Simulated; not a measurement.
# Ba on Al(100), ontop start, 2x2 cell: photoemission fingerprints, part 4 of 5

What would XPS and UPS show for Ba on Al(100), ontop start, 2x2 cell? Spin–orbit coupling is left out of the bands throughout.

DFT, PBE, plane-wave PAW, default files, scalar-relativistic.

So far, work function, upper face (eV): step 2 (the clean face) 4.27; step 3 (relaxation) 2.32.

## Step 4: Layer-resolved bands, DOS and potential (continued)

Simulated valence spectra by photon energy, shown to 13 eV, since a deeper line would dwarf them at some energies; the 100 % can be that line's tail at the edge; this run's widths, added to any smearing of the DOS itself: Gaussian 0.2 eV, Lorentzian 0.2 eV plus 0.03 an eV of depth. Intensity against binding energy, zero at the Fermi level; values in % of the maximum within 13 eV:

```csv
binding energy (eV),21.2 eV,150 eV,1253.6 eV,1486.7 eV,5414.7 eV
-1,2.45,3.66,3.66,3.72,4.11
0,64.7,63.4,64.5,64.5,64.6
1,61.6,86.3,78.5,78.7,78.0
2,34.8,80.5,66.1,66.9,71.5
3,28.4,77.3,68.8,70.1,78.0
4,22.2,71.1,65.8,67.5,77.9
5,13.5,54.2,51.2,52.7,61.9
6,10.2,49.3,46.8,48.2,57.5
7,6.69,37.2,36.4,37.6,45.9
8,5.55,34.2,35.5,36.9,46.0
9,3.51,23.6,27.6,28.8,37.4
10,2.10,16.0,22.4,23.7,32.2
11,0.684,9.62,15.2,16.2,22.8
12,-,12.6,20.7,22.0,31.3
```

Maxima picked by a test of local sharpness, so broad peaks and shoulders can be missing; peaks within 0.45 eV of a curve's cut are left out. Valence peaks, by row, the first 40 of 48 rows:

```csv
photon energy (eV),binding energy (eV),height (% of the maximum within 13 eV),main shell,its share (%)
21.2,4.75,14.42,Ba 5d*,60.58
21.2,3.85,23.64,Ba 5d*,69.59
21.2,0.25,100,Ba 5d*,93.25
150,29.3,351.4,Ba 5s,99.6
150,14.5,612.1,Ba 5p,99.41
150,7.95,34.48,Al 3s,52.59
150,7.15,38.29,Al 3s,50.49
150,4.8,56.63,Al 3s,50.67
150,3.85,73.85,Al 3s,47.52
150,2.9,78.62,Al 3p,49.47
150,2.25,82.15,Al 3p,53.89
150,1.5,87.4,Al 3p,58.76
150,0.8,91.91,Al 3p,59.75
150,0.25,100,Al 3p,47.2
1254,29.3,250,Ba 5s,99.62
1254,14.5,1054,Ba 5p,99.84
1254,8,35.65,Al 3s,76.55
1254,7.2,37.97,Al 3s,76.8
1254,6.2,47.55,Al 3s,77.75
1254,4.8,52.89,Al 3s,76.27
1254,3.9,68.1,Al 3s,73.62
1254,2.9,70.12,Al 3s,69.75
1254,2.3,69.33,Al 3s,63.91
1254,0.25,100,Ba 5d*,41.13
1487,29.3,267.5,Ba 5s,99.64
1487,14.5,1124,Ba 5p,99.85
1487,8,37.02,Al 3s,78.21
1487,7.2,39.31,Al 3s,78.71
1487,6.2,49.04,Al 3s,79.72
1487,4.8,54.35,Al 3s,78.49
1487,3.9,69.81,Al 3s,76
1487,2.9,71.45,Al 3s,72.34
1487,2.3,70.25,Al 3s,66.72
1487,1.4,73.74,Al 3s,58.49
1487,0.25,100,Ba 5d*,39.33
5415,29.3,533.2,Ba 5s,99.76
5415,14.5,1598,Ba 5p,99.87
5415,9.45,37.84,Al 3s,76.78
5415,8,46.17,Al 3s,85.01
5415,7.2,48.17,Al 3s,87.01
```

The planar mean, electrostatic potential oscillates, so the rows of the table below give means over windows of 1 Å about each position, cut where the curve ends. Its maxima inside the range that stand out by 2 % of the span (Å: eV): 1.3: 4.33, 8.6: -2.17, 10.6: -2.15, 12.5: -2.05, 14.7: -1.88, 17.1: 1.42. Its minima: 7.5: -5.89, 9.6: -6.09, 11.6: -6.02, 13.5: -6.10, 15.7: -5.82, 18.4: -3.55.

From the Fermi level. Planar mean, electrostatic potential against z; means over each step:

```csv
z (Å),"planar mean, electrostatic potential (eV)"
0,3.63
1,4.16
2,4.33
3,4.33
4,4.32
5,4.21
6,2.88
7,-3.83
8,-4.59
9,-4.60
10,-4.75
11,-4.47
12,-4.76
13,-4.34
14,-4.92
15,-3.72
16,-4.58
17,0.636
18,-2.29
19,-1.86
20,1.25
21,2.06
22,2.28
23,2.33
24,2.34
25,2.60
```

Shapes are the site's partial DOS without matrix elements, which overweights lines from ligand s bands. The intensity by emission energy less the core level's binding energy, zero at the Fermi level; read off at these points; values in % of the unpolarised maximum:

```csv
emission energy less the core level's binding energy (eV),Al K-beta,"Al K-beta, E along x","Al K-beta, E along y","Al K-beta, E along z","Al L2,3"
-29.0,0.496,0.294,0.220,0.974,0.0800
-28.0,0.232,0.171,0.149,0.375,0.0493
-27.0,0.165,0.145,0.136,0.213,0.0475
-26.0,0.156,0.147,0.143,0.178,0.0511
-25.0,0.162,0.157,0.155,0.174,0.0565
-24.0,0.175,0.172,0.170,0.181,0.0632
-23.0,0.193,0.192,0.190,0.196,0.0715
-22.0,0.216,0.215,0.214,0.217,0.0817
-21.0,0.244,0.245,0.243,0.244,0.0945
-20.0,0.280,0.281,0.279,0.280,0.111
-19.0,0.327,0.328,0.325,0.327,0.132
-18.0,0.390,0.389,0.385,0.393,0.161
-17.0,0.481,0.476,0.469,0.497,0.203
-16.0,0.656,0.627,0.608,0.732,0.278
-15.0,1.30,1.11,1.01,1.80,0.675
-14.0,1.47,1.29,1.21,1.90,0.762
-13.0,1.37,1.36,1.35,1.41,0.774
-12.0,2.11,2.14,2.13,2.08,1.62
-11.0,5.38,5.41,5.40,5.33,12.1
-10.0,15.9,16.2,16.2,15.3,36.0
-9.0,28.3,29.5,29.5,25.9,46.1
-8.0,40.3,41.0,40.9,38.9,57.5
-7.0,48.3,50.9,50.8,43.0,61.4
-6.0,58.6,60.0,59.9,55.9,77.4
-5.0,64.1,68.6,68.2,55.3,82.0
-4.0,73.0,77.5,77.3,64.1,97.3
-3.0,84.3,88.8,88.8,75.2,98.6
-2.4,93.3,94.1,94.2,91.3,95.2
-2.0,97.1,92.7,92.9,106,90.7
-1.2,100.0,91.0,91.1,117,91.4
-1.0,99.8,90.2,90.2,118,91.7
0.0,54.7,46.0,45.7,65.9,47.8
1.0,7.88,6.91,6.87,8.98,0.895
```

Window up to 2.7 eV. Shell moments, by row:

```csv
element,shell,occupied states an atom,centre of occupied part (eV),rms width of occupied part (eV),centre up to the window's top (eV),rms width up to the window's top (eV)
Ba,5s,1.931,-29.33,0.107,-29.33,0.107
Ba,6s,0.697,-1.607,2.681,-0.006548,2.184
Ba,5p,5.883,-14.53,0.242,-14.53,0.242
Ba,6p,0.076,-3.834,2.49,-2.78,3.052
Al,3s,0.9897,-4.601,2.907,-3.035,3.661
Al,3p,2.017,-3.942,2.92,-2.284,3.495
Ba,5d*,1.259,-1.769,1.819,1.353,1.413
```

Shapes are the site's partial DOS without matrix elements, which overweights lines from ligand s bands. Emission peaks, by row:

```csv
line,energy (eV),height (%)
Al K-beta,-1.15,100
"Al K-beta, E along x",-2.4,94.18
"Al K-beta, E along y",-2.4,94.24
"Al K-beta, E along z",-5.7,56.89
"Al K-beta, E along z",-1,118.1
"Al L2,3",-3.8,100
"Al L2,3",-2.85,99.2
"Al L2,3",-1.05,91.73
```

Recipe: projected DOS times atomic cross section and asymmetry factor (linear light, 30° from the polarisation), occupied states only, Fermi edge at 300 K, a Lorentzian width of 0.2 eV growing by 0.03 eV per eV of binding energy, and a resolution of 0.2 eV. Each atom is damped by exp[−depth/(λ cos θ)], θ = 75° from the normal, λ from the universal curve. Curves are cut 10 eV under the photon energy, above any shell that the free atom's threshold puts out of reach, or at the lower edge of the window: 11.2 eV at 21.2 eV, 30 eV at 150 eV, 30 eV at 1253.6 eV, 30 eV at 1486.7 eV and 30 eV at 5414.7 eV. A star in tables and legends marks shells that hold the states left over by the projection (1.8 % of the filled ones), a stand-in for orbitals that the files don't project on. Matrix elements of the solid and inelastic losses aren't modelled, nor non-dipole terms, which matter above 3 keV.

Share of each shell in the spectrum's area (%), by photon energy:

```csv
shell,21.2 eV,150 eV,1253.6 eV,1486.7 eV,5414.7 eV
Ba 5s,0.0,27.6,16.6,16.9,23.3
Ba 5p,0.0,39.2,57.3,58.0,57.1
Al 3s,15.6,14.2,17.7,17.8,16.6
Al 3p,5.3,16.5,3.5,2.9,0.6
Ba 5d*,78.4,1.2,4.2,3.8,1.2
```

Cross sections used, in Mb an electron:

```csv
shell,21.2 eV,150 eV,1253.6 eV,1486.7 eV,5414.7 eV
Ba 5s,-,0.044,0.0019,0.0014,1.3e-4
Ba 5p,-,0.029,0.0018,0.0014,9.2e-5
Al 3s,0.15,0.028,5.1e-4,3.5e-4,1.3e-5
Al 3p,0.070,0.018,6.9e-5,4.0e-5,4.4e-7
Ba 5d*,2.4,0.0069,7.0e-4,4.6e-4,1.1e-5
```

Regions along c: top from 17.1 to 22.4 Å, middle from 11.7 to 14.2 Å, bottom from 3.5 to 9.0 Å. The top region begins above the slab's first layer, so it holds the added atoms alone, and the space between regions isn't listed.

States with weight above 0.08 nearest the zero at M of the zone, within the window kept, -8.0 to 3.0 eV (levels that the program groups as degenerate share a row):

```csv
E (eV),"weight, total","weight, top","weight, middle","weight, bottom"
-0.57,0.21,0.03,0.03,0.06
-0.54,0.93,0.01,0.25,0.23
-0.37,0.61,0.01,0.09,0.19
-0.36,0.99,0.02,0.15,0.30
-0.30,0.09,0.02,0.01,0.01
-0.25,0.21,0.01,0.03,0.06
-0.09,0.98,0.01,0.18,0.33
0.83,0.09,0.02,0.02,0.02
0.98,0.95,0.01,0.14,0.32
1.02,0.71,0.09,0.13,0.13
```

States with weight above 0.08 nearest the zero at Γ of the zone, within the window kept, -8.0 to 3.0 eV (levels that the program groups as degenerate share a row):

```csv
E (eV),"weight, total","weight, top","weight, middle","weight, bottom"
-2.25,0.49,0.05,0.07,0.17
-0.57,0.45,0.28,0.04,0.04
-0.37,0.34,0.25,0.02,0.02
-0.25,0.18,0.16,0.01,0.01
0.32,0.12,0.11,0.00,0.00
0.83,0.58,0.30,0.05,0.07
1.18,0.31,0.07,0.04,0.08
1.27,0.23,0.05,0.03,0.06
1.66,0.33,0.12,0.02,0.07
2.07,0.36,0.15,0.00,0.01
```

States with weight above 0.08 nearest the zero at X of the zone, within the window kept, -8.0 to 3.0 eV (levels that the program groups as degenerate share a row):

```csv
E (eV),"weight, total","weight, top","weight, middle","weight, bottom"
-1.97,0.95,0.01,0.24,0.21
-0.30,0.89,0.09,0.16,0.24
0.32,0.79,0.12,0.14,0.16
1.02,0.26,0.08,0.02,0.09
1.18,0.26,0.09,0.03,0.07
1.27,0.10,0.04,0.01,0.03
1.41,0.71,0.06,0.09,0.30
1.66,0.27,0.06,0.03,0.10
2.07,0.13,0.07,0.01,0.03
2.15,0.26,0.14,0.02,0.04
```

The largest force component on a free atom is 0.088 eV/Å, so the geometry isn't quite at rest for these settings. At the Fermi level the DOS is 10.52 states/eV a cell, and on the broadened curves Al 3p holds 59 % of the total there.

## Step 5: Core levels by total-energy differences

XPS shifts tell sites apart. Each chosen atom gets a core hole in a self-consistent pass of its own.

Contents of input.yaml:

```yaml
crystal:
  lattice:
    - [5.713422792, 0.0, 0.0]
    - [0.0, 5.713422792, 0.0]
    - [0.0, 0.0, 26.13]
  atoms:
    - { symbol: Ba_h, position: [0.2509037271, 0.0, 0.7024188304] }
    - { symbol: Al_h, position: [-0.0062394312, 0.0, 0.593299824] }
    - { symbol: Al, position: [0.5059151254, 0.0, 0.5930594956] }
    - { symbol: Al, position: [0.0011466008, 0.5, 0.6060081484] }
    - { symbol: Al_h, position: [0.4980986433, 0.5, 0.6057541745] }
    - { symbol: Al, position: [0.2498796211, 0.2561010627, 0.5197706599] }
    - { symbol: Al, position: [0.7496520445, 0.2555232697, 0.5193481226] }
    - { symbol: Al, position: [0.2498796211, 0.7438989373, 0.5197706599] }
    - { symbol: Al, position: [0.7496520445, 0.7444767303, 0.5193481226] }
    - { symbol: Al_h, position: [0.0, 0.0, 0.441637964] }
    - { symbol: Al, position: [0.5, 0.0, 0.441637964] }
    - { symbol: Al, position: [0.0, 0.5, 0.441637964] }
    - { symbol: Al, position: [0.5, 0.5, 0.441637964] }
    - { symbol: Al, position: [0.25, 0.25, 0.364332185] }
    - { symbol: Al, position: [0.75, 0.25, 0.364332185] }
    - { symbol: Al, position: [0.25, 0.75, 0.364332185] }
    - { symbol: Al, position: [0.75, 0.75, 0.364332185] }
    - { symbol: Al, position: [0.0, 0.0, 0.287026406] }
    - { symbol: Al, position: [0.5, 0.0, 0.287026406] }
    - { symbol: Al, position: [0.0, 0.5, 0.287026406] }
    - { symbol: Al, position: [0.5, 0.5, 0.287026406] }
kpoints:
  mp_grid: { grid: [8, 8, 1] }
scf:
  occupations: { method: fermi_dirac, width: 0.05 }
  n_extra_bands: 16
hamiltonian:
  xc: pbe
  pseudopotentials: { kind: paw }
output:
  forces: true
  write_potential: true
  volumetric_format: []
  core_levels:
    shells: { Ba_h: "3d", Al_h: "2p" }
    counted_from: fermi_level
    add_spin: always
efield:
  axis: 3
  dipole_correction: true
```

Launch:

```
$ dft run input.yaml --threads 4 --pin off --max-ram 12288MiB --backend cpu --events-out ev --progress --plain --runs-dir out
```

Numbers of over 12 decimals in the logs are rounded to 6 here.

Log:

```text
[...]
Crystal: 21 atoms, lattice volume = 852.967 Å³
Basis set: ecut = 420 eV, 16795 PW (Γ), exchange–correlation on 80×80×360 points (8 copies of the dense FFT grid, shifted against one another)
Bands: 51, of which v1, the nominal top of the filled ones, is band 35 counted from 1 (34 counted from 0)
Symmetry: 2 space group operations
[...]
k-points: 25 of 64 (time reversal used)
[...]
SCF iter   1: F=—  HF=-16696.510487 eV  |F-HF|=—  |Δ(HF+E_count)|=         —  Δρ=2.20e-3  dr2=2.31e0  ethr=1.77e-3  p=0.481 e·Å  D=1.02e-1 V/Å  ΔV_dip=-2.67 eV  dr2_dipole=1.21e0  V_vac-E_F(+/−)=1.51/4.19 eV  ⟨swp⟩=17.2  Hψ=11612  notcnv=0  defer=18
[...]
SCF iter   9: F=-16696.400923 eV  HF=-16696.400923 eV  |F-HF|=7.78e-8  |Δ(HF+E_count)|=   9.32e-8  Δρ=9.68e-7  dr2=6.92e-8  ethr=1.43e-10  p=0.358 e·Å  D=7.59e-2 V/Å  ΔV_dip=-1.98 eV  dr2_dipole=3.88e-8  V_vac-E_F(+/−)=2.34/4.33 eV  ⟨swp⟩=30.9  Hψ=12753  notcnv=0
[...]
SCF 1 converged in 9 iterations: F = -16696.400923 eV  dr2 = 6.92e-8
[...]
── core hole 1/4: 3d of Ba_h 0 ──
── 3d of Ba_h 0: 780.489 eV over the cell without the hole, in 47 iterations ──
── core hole 2/4: 2p of Al_h 1 ──
── 2p of Al_h 1: 72.595 eV over the cell without the hole, in 19 iterations ──
── core hole 3/4: 2p of Al_h 4 ──
── 2p of Al_h 4: 72.932 eV over the cell without the hole, in 21 iterations ──
── core hole 4/4: 2p of Al_h 9 ──
── 2p of Al_h 9: 72.903 eV over the cell without the hole, in 19 iterations ──
SCF converged after 9 iterations
Free energy (F): -16696.400923 eV
[...]
Internal energy: -16696.312442 eV  (E = F + TS)
E sigma→0 (E₀):  -16696.356682 eV
Entropy (-TS):   -0.088481 eV (-4.213 meV/atom)
Fermi energy:    1.765576 eV
Dipole field:    D = 0.076013 V/Å  (p = 0.358308 e·Å, saw-weighted, corrected)
Work function:   Φ+ = 2.3413 eV   Φ− = 4.3288 eV
[...]
--- Forces (eV/Å), atoms counted from 1 ---
  atom   1  Ba_h     0.00222337     0.00000000     0.06358593
  atom   2  Al_h     0.02174987     0.00000000    -0.07101823
  atom   3  Al      -0.02801049     0.00000000    -0.05197378
  atom   4  Al       0.00679118     0.00000000    -0.04922391
  atom   5  Al_h    -0.00482526     0.00000000    -0.03958915
  atom   6  Al      -0.00789595    -0.01342847     0.08804376
  atom   7  Al       0.01122269    -0.00564929     0.07419026
  atom   8  Al      -0.00789595     0.01342847     0.08804376
  atom   9  Al       0.01122269     0.00564929     0.07419026
  atom  10  Al_h    -0.01372397     0.00000000     0.09774340
  atom  11  Al       0.01178312     0.00000000     0.09545706
  atom  12  Al       0.03871896     0.00000000    -0.04484409
  atom  13  Al      -0.04101573     0.00000000    -0.04767759
  atom  14  Al      -0.00028118     0.03155480     0.04570006
  atom  15  Al       0.00025723     0.01450822     0.06385160
  atom  16  Al      -0.00028118    -0.03155480     0.04570006
  atom  17  Al       0.00025723    -0.01450822     0.06385160
  atom  18  Al      -0.03060089     0.00000000    -0.13546879
  atom  19  Al       0.03046789     0.00000000    -0.13628320
  atom  20  Al      -0.01338262     0.00000000    -0.11190422
  atom  21  Al       0.01321855     0.00000000    -0.11261032
  max |Σ_I F_I| component: 2.36e-4 eV/Å
--- Band table (eV; the first three rows and the last of 25) ---
  k-point 0: bands = [... 31 lower, 0.5713, 1.1962, 1.2217, 1.3945, 1.4024, 1.4637, 1.5162, 1.6774, ... 12 higher]
  k-point 1: bands = [... 31 lower, 0.9052, 0.9106, 1.1721, 1.2454, 1.3962, 1.5079, 1.9293, 2.1119, ... 12 higher]
  k-point 2: bands = [... 31 lower, 0.3068, 1.5256, 1.6191, 1.6247, 1.7601, 2.0077, 2.1289, 2.3111, ... 12 higher]
  k-point 24: bands = [... 31 lower, 1.6115, 2.1217, 2.1230, 2.1286, 2.1381, 2.6680, 2.6731, 2.6876, ... 12 higher]
--- Core levels from the Fermi level (as output.core_levels.counted_from types it; a hole's nearest image at 5.7 Å) ---
  the holes have spin, as output.core_levels.add_spin types it
  atom         alike  shell      binding/eV   shift/eV difference/eV images/eV   SCF
  Ba_h 0           1     3d         780.489     +0.000       780.489         –    47
  Al_h 1           1     2p          72.595     +0.000        72.595         –    19
  Al_h 4           1     2p          72.932     +0.336        72.932         –    21
  Al_h 9           1     2p          72.903     +0.308        72.903         –    19
  the dataset of Ba_h with a 3d hole: scattering error 0.002 eV; free atom: scalar-relativistic, large and small components
  the two lines of Ba_h's 3d: 3d3/2 +9.156 eV and 3d5/2 -6.104 eV off its levels, 2 : 3 in strength
  the dataset of Al_h with a 2p hole: scattering error 0.001 eV (0.004 eV in the local channel); free atom: scalar-relativistic, large and small components
  the two lines of Al_h's 2p: 2p1/2 +0.276 eV and 2p3/2 -0.138 eV off its levels, 1 : 2 in strength
```

Run time: 10 min. Hardware: 4 threads of Intel Xeon 6975P-C (Granite Rapids), shared host; peak memory 2.8 GiB; 38 min of CPU time.

Each level is the free energy with the hole less that without it. The electron goes to the Fermi level, so the difference is a binding energy from E_F. The hole's nearest image is 5.7 Å away.

```csv
atom,region,shell,level (eV),shift (eV),"potential at nucleus, shift (V)",j lines (eV),doubts
Ba1,adsorbate,3d,780.49,-,+0.00,789.65 / 774.38,-
Al2,layer 1,2p,72.60,-0.31,-0.36,72.87 / 72.46,-
Al5,layer 1,2p,72.93,+0.03,+0.24,73.21 / 72.79,-
Al10,layer 3,2p,72.90,+0.00,+0.00,73.18 / 72.77,-
```

Levels of p, d and f shells are means over their two j lines, weighted by degeneracy; the splitting comes from the atom's own solve. Shifts count from the last listed atom of each element. A higher potential at the nucleus binds core electrons more tightly, so that column is a rough initial-state shift.

The Al 2p lines of the listed atoms alone (other atoms of the cell aren't counted), as Gaussians 0.3 eV wide, no depth weighting. Table of intensity by Al 2p level; read off at these points:

```csv
Al 2p level (eV),intensity (%)
71.9,0.00292
72.0,0.0673
72.1,0.815
72.2,5.39
72.3,19.3
72.4,38.3
72.5,46.8
72.6,54.9
72.7,82.6
72.8,99.7
72.9,75.7
73.0,44.1
73.1,39.0
73.2,42.0
73.3,29.2
73.4,11.3
73.5,2.37
73.6,0.276
73.7,0.0172
73.8,5.8e-4
```

(Continued in part 5 of 5.)

[Logs are printed without paths, hosts, clocks, repeated set-up lines and the standing remarks that a program may print on its own settings, such as how far it seeks lower states.]

[Hosts, paths, dates, database ids (printed as entryN), source tags and the programs' standing remarks are cut or masked in the printed files.]

[Maps of the electrostatic potential energy from the program leave out the sawtooth potential of an applied field or a dipole correction, so their vacuum need not be flat; work functions include it.]
